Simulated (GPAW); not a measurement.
## Near-edge structure at the Be K edge of BePd (Pm-3m)

Aim: the near-edge shape at the Be K edge of BePd (Pm-3m), and what the core hole does to it.

Calculated with GPAW 26.7.0; X-ray absorption from dipole matrix elements to empty bands, plane-wave PAW LDA.

## (1) The structure

It takes space group Pm-3m (No. 221, cubic). The conventional cell has a = 2.813 Å, b = 2.813 Å, c = 2.813 Å, α = 90.00°, β = 90.00°, γ = 90.00°. Pd has 8 Be at 2.44 Å nearest. Be has 8 Pd at 2.44 Å nearest. Farther neighbours are not listed.

As a file:

```cif
data_structure
_symmetry_space_group_name_H-M 'Pm-3m'
_symmetry_Int_Tables_number 221
_cell_length_a 2.8130
_cell_length_b 2.8130
_cell_length_c 2.8130
_cell_angle_alpha 90.000
_cell_angle_beta 90.000
_cell_angle_gamma 90.000
_cell_volume 22.26
loop_
_atom_site_label
_atom_site_type_symbol
_atom_site_symmetry_multiplicity
_atom_site_Wyckoff_symbol
_atom_site_fract_x
_atom_site_fract_y
_atom_site_fract_z
_atom_site_occupancy
Pd1 Pd 1 b 0.50000 0.50000 0.50000 1
Be1 Be 1 a 0.00000 0.00000 0.00000 1
```

## (2) Ground state of the crystal

The ground state comes first: it tells whether the system has a gap, which decides how the excited electron is treated.

scf.py

```python
import numpy as np
from ase import Atoms
from ase.parallel import parprint, paropen
from gpaw import GPAW, PW, FermiDirac, Mixer, MixerDif, setup_paths
from gpaw.test import gen
setup_paths.insert(0, '.')
gen('Be', name='nch1s', xcname='LDA', corehole=(1, 0, 0), write_xml=True)
from gpaw.mpi import world
world.barrier()

atoms = Atoms('PdBe',
    cell=[[2.813, 0, 0],
     [0, 2.813, 0],
     [0, 0, 2.813]],
    scaled_positions=[[0.5, 0.5, 0.5],
     [0, 0, 0]],
    pbc=True)
atoms.calc = calc = GPAW(legacy_gpaw=True, mode=PW(430, force_complex_dtype=True), xc='LDA', setups={1: 'nch1s'},
    kpts={'size': (9, 9, 9), 'gamma': True}, occupations=FermiDirac(0.05),
    charge=0, mixer=Mixer(0.1, 5, 50), maxiter=150,
    convergence={'density': 0.0001, 'eigenstates': 1e-6}, txt='scf.txt')
energy = atoms.get_potential_energy() + calc.get_reference_energy()
ef = calc.get_fermi_level()
out = dict(energy=energy, fermi=ef, forces=atoms.get_forces().tolist())
parprint(f'all-electron energy {energy:.4f} eV, Fermi level {ef:.4f} eV')
ev = np.array([[calc.get_eigenvalues(k, s) for k in range(len(calc.get_ibz_k_points()))] for s in range(calc.get_number_of_spins())])
out['homo'], out['lumo'], out['counts'] = ev[ev < ef].max(), ev[ev > ef].min(), sorted(set((ev < ef).sum((0, 2)).tolist()))
out['filled'] = (ev[:, 0] < ef).sum(1).tolist()
import json
with paropen('out.json', 'w') as f:
    json.dump(out, f)
```

Launch:

```sh
OMP_NUM_THREADS=1 mpirun -n 4 gpaw python scf.py
```

Numbers of over 12 decimals in the logs are rounded to 6 here.

What it wrote:

```text
Input parameters:
  convergence: {density: 0.0001,
                eigenstates: 1e-06}
  kpts: {gamma: True,
         size: (9, 9, 9)}
  maxiter: 150
  mixer: {backend: pulay,
          beta: 0.1,
          method: separate,
          nmaxold: 5,
          weight: 50}
  mode: {ecut: 430.0,
         force_complex_dtype: True,
         name: pw}
  occupations: {fixmagmom: False,
                name: fermi-dirac,
                width: 0.05}
  setups: {1: nch1s}

Initialize ...

[... PAW data sets ...]

Reference energy: -137491.266546  # eV

Spin-paired calculation

[... convergence settings ...]
Symmetries present (total): 48
  [... symmetry matrices ...]

729 k-points: 9 x 9 x 9 Monkhorst-Pack grid
35 k-points in the irreducible part of the Brillouin zone
       k-points in crystal coordinates                weights
   0:     0.00000000    0.00000000    0.00000000          1/729
   1:     0.11111111    0.00000000    0.00000000          6/729
   2:     0.11111111    0.11111111    0.00000000         12/729
   3:     0.11111111    0.11111111    0.11111111          8/729
   4:     0.22222222    0.00000000    0.00000000          6/729
   5:     0.22222222    0.11111111    0.00000000         24/729
   6:     0.22222222    0.11111111    0.11111111         24/729
   7:     0.22222222    0.22222222    0.00000000         12/729
   8:     0.22222222    0.22222222    0.11111111         24/729
   9:     0.22222222    0.22222222    0.22222222          8/729
          ...
  34:     0.44444444    0.44444444    0.44444444          8/729

Wave functions: Plane wave expansion
  Cutoff energy: 430.000 eV
  Number of coefficients (min, max): 445, 461
  Pulay-stress correction: 0.000000 eV/Ang^3 (de/decut=0.000000)
  Using FFTW library
  Wavefunction extrapolation:
    Improved wavefunction reuse through dual PAW basis

Occupation numbers: Fermi-Dirac:
  width: 0.0500  # eV

Eigensolver
   Davidson(niter=2)

Densities:
  Coarse grid: 14*14*14 grid
  Fine grid: 28*28*28 grid
  Total Charge: 0.000000

Density mixing:
  Method: separate
  Backend: pulay
  Linear mixing parameter: 0.1
  old densities: 5
  Width of damping distribution: 1.1
  Damping of long wavelength oscillations: 50

[... Hamiltonian set-up ...]
Number of atoms: 2
Number of atomic orbitals: 16
Number of bands in calculation: 15
Number of valence electrons: 18
Bands to converge: occupied

... initialized

Initializing position-dependent things.

Density initialized from atomic densities
Creating initial wave functions:
  15 bands from LCAO basis set

Positions:
   0 Pd     1.406500    1.406500    1.406500    ( 0.0000,  0.0000,  0.0000)
   1 Be     0.000000    0.000000    0.000000    ( 0.0000,  0.0000,  0.0000)

Unit cell:
           periodic     x           y           z      points  spacing
  1. axis:    yes    2.813000    0.000000    0.000000    14     0.2009
  2. axis:    yes    0.000000    2.813000    0.000000    14     0.2009
  3. axis:    yes    0.000000    0.000000    2.813000    14     0.2009

  Lengths:   2.813000   2.813000   2.813000
  Angles:   90.000000  90.000000  90.000000

Effective grid spacing dv^(1/3) = 0.2009

iter:   1   -14.179861
iter:   2   -12.037641   -1.36  -0.98
iter:   3   -10.739391   -0.71  -1.16
iter:   4   -10.713630   -3.13  -1.86
iter:   5   -10.685529   -2.41  -1.86
iter:   6   -10.655582   -2.74  -2.16
iter:   7   -10.656735   -4.23  -2.92
iter:   8   -10.655213c  -4.01  -2.74
iter:   9   -10.655225c  -4.61  -3.31
iter:  10   -10.655222c  -5.86  -3.37
iter:  11   -10.655204c  -4.95  -3.40
iter:  12   -10.655209c  -5.53  -3.78
iter:  13   -10.655201c  -6.49c -3.63
iter:  14   -10.655200c  -7.34c -4.02c

Converged after 14 iterations.

Dipole moment: (0.000000, 0.000000, 0.000000) |e|*Ang

Energy contributions relative to reference atoms: (reference = -137491.266546)

Kinetic:         -2.329143
Potential:       -1.600112
External:        +0.000000
XC:              -6.618513
Entropy (-ST):   -0.007185
Local:           -0.103839
SIC:             +0.000000
--------------------------
Free energy:    -10.658792
Extrapolated:   -10.655200

Showing only first 2 kpts
 Kpt  Band  Eigenvalues  Occupancy
  0     7      7.27910    2.00000
  0     8      7.27910    2.00000
  0     9     14.89613    0.00000
  0    10     14.89613    0.00000

  1     7      7.05053    2.00000
  1     8      7.29600    2.00000
  1     9     14.05373    0.00000
  1    10     15.34237    0.00000

Fermi level: 9.67400

No gap
No difference between direct/indirect transitions

Forces in eV/Ang:
  0 Pd    0.00000   -0.00000    0.00000
  1 Be    0.00000   -0.00000    0.00000
Scalar-relativistic atomic LDA calculation for Be (Beryllium, Z=4)
Core hole in 1s state (1s occupation: 2.0)
300 radial gridpoints.
|------------------------------------------------|
|------------------------------------------------|
[... the atom generator's iteration count ...]

Energy contributions:
-------------------------
Kinetic:      +14.316614
XC:            -2.514724
Potential:    -26.251299
-------------------------
Total:        -14.449409

state      eigenvalue         ekin         rmax
-----------------------------------------------
1s^2.0 :    -3.856640     6.590816        0.269
2s^2.0 :    -0.205785     0.567491        2.042
2p^0.0 :    -0.077135     0.368156        2.282
-----------------------------------------------
(units: Bohr and Hartree)

Generating PAW setup
Kinetic energy of the core from tauc = 13.184401
Cutoffs:
rc(s)=1.500
rc(p)=1.500
rc(d)=1.500
rc(vbar)=1.350
rc(comp)=1.500
rc(nct)=1.500

Kinetic energy of the core states: 13.181632
Charge: 0.0
Core electrons: 2.0
Valence electrons: 2.0
Pseudo-core charge: 0.147398
Shape function alpha=4.444
Pseudo-electron charge 2.143853
state    eigenvalue         norm
--------------------------------
2s(2) :    -0.205785     0.998227
*s    :     0.794215
2p(0) :    -0.077135     0.989984
*p    :     0.922865
*d    :     0.000000
--------------------------------

Diagonalizing with gridspacing h=0.050

state   all-electron     PAW
-------------------------------
2s:      -0.205785    -0.205855
2p:      -0.077135    -0.077225
*d:                    0.040062
*f:                    0.071942
-------------------------------
all-electron energy -137501.9217 eV, Fermi level 9.6740 eV
```

It took 4.1 s on 4 MPI ranks of Arm Neoverse V1, shared host; peak memory 0.16 GiB.

The mesh shows no gap, so the system is treated as a metal and the core electron is put at the Fermi level (neutral cell).

## (3) Spectrum without a core hole, Be atom 2

Without a hole the spectrum is the empty density of states of the right symmetry on the absorber, weighted by matrix elements. It needs only the small cell and serves as the baseline. The data set with a hole of occupation 0 only carries the core orbital.

The absorber has 8 Pd at 2.44 Å and 6 Be at 2.81 Å (cube and octahedron, as in bcc, site symmetry m-3m).

xas.py

```python
import numpy as np
from ase import Atoms
from ase.parallel import parprint, paropen
from gpaw import GPAW, PW, FermiDirac, Mixer, MixerDif, setup_paths
from gpaw.test import gen
setup_paths.insert(0, '.')
gen('Be', name='nch1s', xcname='LDA', corehole=(1, 0, 0), write_xml=True)
from gpaw.mpi import world
world.barrier()

atoms = Atoms('PdBe',
    cell=[[2.813, 0, 0],
     [0, 2.813, 0],
     [0, 0, 2.813]],
    scaled_positions=[[0.5, 0.5, 0.5],
     [0, 0, 0]],
    pbc=True)
atoms.calc = calc = GPAW(legacy_gpaw=True, mode=PW(430, force_complex_dtype=True), xc='LDA', setups={1: 'nch1s'},
    kpts={'size': (12, 12, 12), 'gamma': True}, occupations=FermiDirac(0.1),
    charge=0, mixer=Mixer(0.1, 5, 50), maxiter=150,
    convergence={'density': 0.0001, 'eigenstates': 1e-6}, txt='scf.txt')
energy = atoms.get_potential_energy() + calc.get_reference_energy()
ef = calc.get_fermi_level()
out = dict(energy=energy, fermi=ef, forces=atoms.get_forces().tolist())
parprint(f'all-electron energy {energy:.4f} eV, Fermi level {ef:.4f} eV')
ev = np.array([[calc.get_eigenvalues(k, s) for k in range(len(calc.get_ibz_k_points()))] for s in range(calc.get_number_of_spins())])
out['homo'], out['lumo'], out['counts'] = ev[ev < ef].max(), ev[ev > ef].min(), sorted(set((ev < ef).sum((0, 2)).tolist()))
out['filled'] = (ev[:, 0] < ef).sum(1).tolist()

from ase.units import Ha
from gpaw.xas import dipole_matrix_elements
nb = int(calc.get_number_of_electrons() / 2) + 22
top = nb
nscf = calc.fixed_density(kpts={'size': (7, 7, 7), 'gamma': True},
    convergence={'eigenstates': 1.0}, txt='nscf.txt')
nscf.diagonalize_full_hamiltonian(nbands=nb)
cell = atoms.cell.array
ops = [cell.T @ U.T @ np.linalg.inv(cell.T) for U in nscf.wfs.kd.symmetry.op_scc]
E = np.arange(-25, 34, 0.1)
fwhm = np.interp(E, [4, 25], [0.9, 3.5])
Y, X, zero, highest = 0, 0, 1e9, 1e9
for spin in range(nscf.get_number_of_spins()):
    wfs = nscf.wfs
    A = dipole_matrix_elements(wfs.setups[1])
    eps = np.zeros((wfs.kd.nibzkpts, nb))
    d = np.zeros((3, A.shape[1], wfs.kd.nibzkpts, nb), complex)
    for kpt in wfs.kpt_u:
        if kpt.s == spin and 1 in kpt.P_ani:
            eps[kpt.k] = kpt.eps_n * Ha
            d[:, :, kpt.k] = (kpt.weight * wfs.nspins / 2) ** 0.5 * np.inner(A, kpt.P_ani[1])
    world.sum(eps)
    world.sum(d)
    T = np.einsum('amkn,bmkn->abkn', d, d.conj()).real
    T = sum(np.einsum('ai,ijkn,bj->abkn', R, T, R) for R in ops) / len(ops)
    empty = eps > ef
    zero, highest = min(zero, eps[empty].min()), min(highest, eps[:, top - 1].min())
    lines = [(eps, T, empty)] if spin == 0 else lines + [(eps, T, empty)]
for eps, T, empty in lines:
    f = np.einsum('aakn->akn', T).reshape(3, -1)
    x = eps.ravel() - zero
    w = np.interp(x, E, fwhm) / 2.35482
    g = np.exp(-0.5 * ((E[:, None] - x) / w) ** 2) / (w * (2 * np.pi) ** 0.5)
    Y = Y + (f * empty.ravel()) @ g.T
    X = X + (f * ~empty.ravel()) @ g.T
out.update(E=E.round(2).tolist(), xas=Y.tolist(), xes=X.tolist(), zero=zero, valid=highest - zero, nk=len(eps), nb=nb)
for i in range(0, len(E), 10):
    parprint(f'{E[i]:7.2f}', *(f'{v:10.3e}' for v in Y[:, i]))
import json
with paropen('out.json', 'w') as f:
    json.dump(out, f)
```

Launch:

```sh
OMP_NUM_THREADS=1 mpirun -n 4 gpaw python xas.py
```

What it wrote:

```text
Input parameters:
  convergence: {density: 0.0001,
                eigenstates: 1e-06}
  kpts: {gamma: True,
         size: (12, 12, 12)}
  maxiter: 150
  mixer: {backend: pulay,
          beta: 0.1,
          method: separate,
          nmaxold: 5,
          weight: 50}
  mode: {ecut: 430.0,
         force_complex_dtype: True,
         name: pw}
  occupations: {fixmagmom: False,
                name: fermi-dirac,
[...]
*p    :     0.922865
*d    :     0.000000
--------------------------------

Diagonalizing with gridspacing h=0.050

state   all-electron     PAW
-------------------------------
2s:      -0.205785    -0.205855
2p:      -0.077135    -0.077225
*d:                    0.040062
*f:                    0.071942
-------------------------------
all-electron energy -137501.9241 eV, Fermi level 9.5887 eV
[...]
32.00  8.474e-04  8.474e-04  8.474e-04
  33.00  8.756e-04  8.756e-04  8.756e-04
[key lines of the parts left out:]
Converged after 12 iterations.
Dipole moment: (0.000000, 0.000000, 0.000000) |e|*Ang
Free energy:    -10.670495
Fermi level: 9.58871
```

Run time: 6.9 s. Hardware: 4 MPI ranks; peak memory 0.19 GiB; 27 s of CPU time.

The Be K spectrum, Be atom 2, no core hole (energy from the lowest empty level; intensity scaled to a mean of 1 over the first 20 eV):

| E (eV) | intensity |
| --- | --- |
| -2.0 | 0.00 |
| -1.0 | 0.01 |
| 0.0 | 0.59 |
| 1.0 | 0.34 |
| 2.0 | 0.85 |
| 3.0 | 0.17 |
| 4.0 | 0.50 |
| 5.0 | 0.68 |
| 6.0 | 1.80 |
| 7.0 | 1.95 |
| 8.0 | 3.05 |
| 9.0 | 1.93 |
| 10.0 | 0.89 |
| 11.0 | 0.62 |
| 12.0 | 0.45 |
| 13.0 | 0.56 |
| 14.0 | 0.77 |
| 15.0 | 0.91 |
| 16.0 | 0.99 |
| 17.0 | 0.94 |
| 18.0 | 0.93 |
| 19.0 | 0.86 |
| 20.0 | 0.72 |
| 21.0 | 0.68 |
| 22.0 | 0.70 |
| 23.0 | 0.66 |
| 24.0 | 0.62 |
| 25.0 | 0.66 |
| 26.0 | 0.78 |
| 27.0 | 0.92 |
| 28.0 | 1.00 |
| 29.0 | 0.95 |
| 30.0 | 0.81 |
| 31.0 | 0.70 |
| 32.0 | 0.68 |

Main maxima below 24 eV (height): 0.3 eV (0.73), 2.1 eV (0.87), 6.3 eV (2.03), 8.0 eV (3.05) and 16.0 eV (0.99). A K edge sees empty p states on the absorber.

The same matrix elements for filled bands give the Be K emission of Be atom 2 (ground-state approximation; energy from the lowest empty level, largest value 1):

| E (eV) | emission |
| --- | --- |
| -24.00 | 0.00 |
| -23.25 | 0.00 |
| -22.50 | 0.00 |
| -21.75 | 0.00 |
| -21.00 | 0.00 |
| -20.25 | 0.00 |
| -19.50 | 0.00 |
| -18.75 | 0.00 |
| -18.00 | 0.00 |
| -17.25 | 0.00 |
| -16.50 | 0.00 |
| -15.75 | 0.00 |
| -15.00 | 0.00 |
| -14.25 | 0.00 |
| -13.50 | 0.00 |
| -12.75 | 0.00 |
| -12.00 | 0.00 |
| -11.25 | 0.00 |
| -10.50 | 0.00 |
| -9.75 | 0.00 |
| -9.00 | 0.02 |
| -8.25 | 0.09 |
| -7.50 | 0.21 |
| -6.75 | 0.52 |
| -6.00 | 0.69 |
| -5.25 | 0.96 |
| -4.50 | 0.72 |
| -3.75 | 0.56 |
| -3.00 | 0.61 |
| -2.25 | 0.42 |
| -1.50 | 0.30 |
| -0.75 | 0.28 |
| 0.00 | 0.03 |
| 0.75 | 0.00 |
| 1.50 | 0.00 |
| 2.25 | 0.00 |
| 3.00 | 0.00 |

Emission maxima: -5.4 eV (1.00) and -3.0 eV (0.61).

## (4) Supercell without a hole, the energy reference

The photon energy needs a difference of total energies, so the cell and mesh of the coming hole run are first run without a hole.

scf.py, as its differences from that of step 2:

```diff
@@ -10,11 +10,33 @@
 
-atoms = Atoms('PdBe',
-    cell=[[2.813, 0, 0],
-     [0, 2.813, 0],
-     [0, 0, 2.813]],
-    scaled_positions=[[0.5, 0.5, 0.5],
-     [0, 0, 0]],
+atoms = Atoms('Pd12Be12',
+    cell=[[-5.626, 2.813, -2.813],
+     [2.813, -5.626, -2.813],
+     [-2.813, -5.626, 2.813]],
+    scaled_positions=[[0.66666667, 0.70833333, 0.875],
+     [0.66666667, 0.95833333, 0.125],
+     [0, 0.875, 0.375],
+     [0.33333333, 0.04166667, 0.875],
+     [0.66666667, 0.20833333, 0.375],
+     [0, 0.375, 0.875],
+     [0.33333333, 0.79166667, 0.625],
+     [0, 0.125, 0.625],
+     [0.33333333, 0.29166667, 0.125],
+     [0.66666667, 0.45833333, 0.625],
+     [0, 0.625, 0.125],
+     [0.33333333, 0.54166667, 0.375],
+     [0, 0, 0],
+     [0, 0.25, 0.25],
+     [0.33333333, 0.16666667, 0.5],
+     [0.66666667, 0.33333333, 0],
+     [0, 0.5, 0.5],
+     [0.33333333, 0.66666667, 0],
+     [0.66666667, 0.08333333, 0.75],
+     [0.33333333, 0.41666667, 0.75],
+     [0.66666667, 0.58333333, 0.25],
+     [0, 0.75, 0.75],
+     [0.33333333, 0.91666667, 0.25],
+     [0.66666667, 0.83333333, 0.5]],
     pbc=True)
-atoms.calc = calc = GPAW(legacy_gpaw=True, mode=PW(430, force_complex_dtype=True), xc='LDA', setups={1: 'nch1s'},
-    kpts={'size': (9, 9, 9), 'gamma': True}, occupations=FermiDirac(0.05),
+atoms.calc = calc = GPAW(legacy_gpaw=True, mode=PW(430, force_complex_dtype=True), xc='LDA', setups={12: 'nch1s'},
+    kpts={'size': (3, 3, 3), 'gamma': True}, occupations=FermiDirac(0.1),
     charge=0, mixer=Mixer(0.1, 5, 50), maxiter=150,
```

Launch:

```sh
OMP_NUM_THREADS=1 mpirun -n 4 gpaw python scf.py
```

What it wrote:

```text
Input parameters:
  convergence: {density: 0.0001,
                eigenstates: 1e-06}
  kpts: {gamma: True,
         size: (3, 3, 3)}
  maxiter: 150
  mixer: {backend: pulay,
          beta: 0.1,
          method: separate,
          nmaxold: 5,
          weight: 50}
  mode: {ecut: 430.0,
         force_complex_dtype: True,
         name: pw}
  occupations: {fixmagmom: False,
                name: fermi-dirac,
[...]
2s(2) :    -0.205785     0.998227
*s    :     0.794215
2p(0) :    -0.077135     0.989984
*p    :     0.922865
*d    :     0.000000
--------------------------------

Diagonalizing with gridspacing h=0.050

state   all-electron     PAW
-------------------------------
2s:      -0.205785    -0.205855
2p:      -0.077135    -0.077225
*d:                    0.040062
*f:                    0.071942
-------------------------------
all-electron energy -1650022.8094 eV, Fermi level 9.5953 eV
[key lines of the parts left out:]
Converged after 15 iterations.
Dipole moment: (-0.000000, 0.000000, 0.000000) |e|*Ang
Free energy:   -127.787641
Fermi level: 9.59533
```

Run time: 91 s. Hardware: 4 MPI ranks; peak memory 0.33 GiB.

Reference energy: -1650022.809 eV with the cores included.

(Part 1 of 3 ends here.)

[Banner, clock and machine lines of the logs are left out without a mark of their own.]

[Logs are printed without paths, hosts, clocks, repeated set-up lines and the standing remarks that a program may print on its own settings, such as how far it seeks lower states.]

[Hosts, paths, dates, database ids (printed as entryN), source tags and the programs' standing remarks are cut or masked in the printed files.]

[Lists of maxima count a maximum above −3 eV only where it reaches 4 % of the highest in the window and stands out from its surroundings by 2 % of it (1.5 % where it reaches 55 %); shoulders and weaker maxima are passed over, and of the rest the first, up to two pre-edge ones and the few strongest are named.]
